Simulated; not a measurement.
Computed results, one entry a study.

```json
{"subject": "Lattice dynamics of HgO (model cell, started as CsCl type)", "lattice_ang": [[2.9629, -0.0, 0.0], [-0.0, 2.9629, -0.0], [0.0, -0.0, 2.9629]], "atoms": [["Hg", 0.0, 0.0, 0.0], ["O", 0.5, 0.5, 0.5]], "method": "DFT PBEsol, scalar-relativistic, plane waves, PAW", "program": "unnamed code", "settings_of_one_run": "cutoff 420 eV, 12×12×12 k-mesh, 4×4×4 q-mesh, Methfessel-Paxton occupations, smearing width 0.15 eV", "cost": "5 runs, 1.7 min in all on 4 threads of Intel Xeon 6975P-C (Granite Rapids), shared host (the runs of this entry)", "notes": "The structure was built from a prototype and need not be the compound’s stable phase. The program’s warnings: vibrations at or below zero. With no gap, or one that is small against the smearing, the frequencies hang on the k mesh and the smearing, most of all near Kohn anomalies. Spin-orbit coupling is left out, which can matter for the heavy elements here. The starting cell was built on a prototype and not taken from a measurement, so the phase need not exist. These are harmonic frequencies at zero temperature: anharmonic shifts, linewidths and thermal expansion are left out.", "results": {"space_group_after_relaxation_within_0p01_a": "Pm-3m", "volume_per_atom": "13.0 Å³", "electronic_character": "no gap on this mesh", "highest_optical_mode_at_the_zone_centre_no_lo_to_term": "84.5 cm⁻¹", "lowest_optical_zone_centre_mode": "84.5 cm⁻¹", "lowest_mode_on_the_q_mesh_acoustic_modes_at_gamma_apart": "-240 cm⁻¹", "highest_frequency_on_the_path_or_at_a_solved_wavevector": "371 cm⁻¹", "imaginary_modes_on_the_4x4x4_q_mesh": "yes"}}
```

[Logs are printed without paths, hosts, clocks, repeated set-up lines and the standing remarks that a program may print on its own settings, such as how far it seeks lower states.]

[Hosts, paths, dates, database ids (printed as entryN), source tags and the programs' standing remarks are cut or masked in the printed files.]
